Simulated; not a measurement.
# Calculated records

Hf2CCl2 MXene monolayer in a perpendicular field. The cell holds 5 atoms: 2 Cl, 2 Hf and 1 C. Its edges and angles: a = 3.379 Å, b = 3.379 Å, c = 23.918 Å, α = 90.0°, β = 90.0°, γ = 120.0°. Vacuum lies along c. The calculation used plane-wave DFT, PBE-D3(BJ), built-in PAW (and 1 further level or step), with cutoff 420 eV, 18×18×1 k-mesh, smearing width 0.02585 eV, 1 layers, stack Hf2CCl2 MXene monolayer in one of its runs. The gap without field is none. The work function, upper face is 3.80 eV and the equivalent conductor thickness, atoms held is 7.15 Å. It took 4 runs, 2.9 min in all on 2 threads of Arm Neoverse V2, shared host (the runs of this entry). The induced dipole equals that of a perfect conductor 7.15 Å thick, while the outer atoms lie 5.92 Å apart. There is no gap over 0.03 eV, with or without the field. The program's warnings: xc potential rough in thin density. The main runs have no spin polarisation; a magnetic state could lie lower and would change these results. Spin-orbit coupling is left out, which matters for the bands of elements this heavy. The MXene's terminations sit over the metal atoms of its far layer; the site over carbon or nitrogen, which some compounds prefer, was not run.

[Hosts, paths, dates, database ids (printed as entryN), source tags and the programs' standing remarks are cut or masked in the printed files.]

[Maps of the electrostatic potential energy from the program leave out the sawtooth potential of an applied field or a dipole correction, so their vacuum need not be flat; planar profiles and work functions include it.]
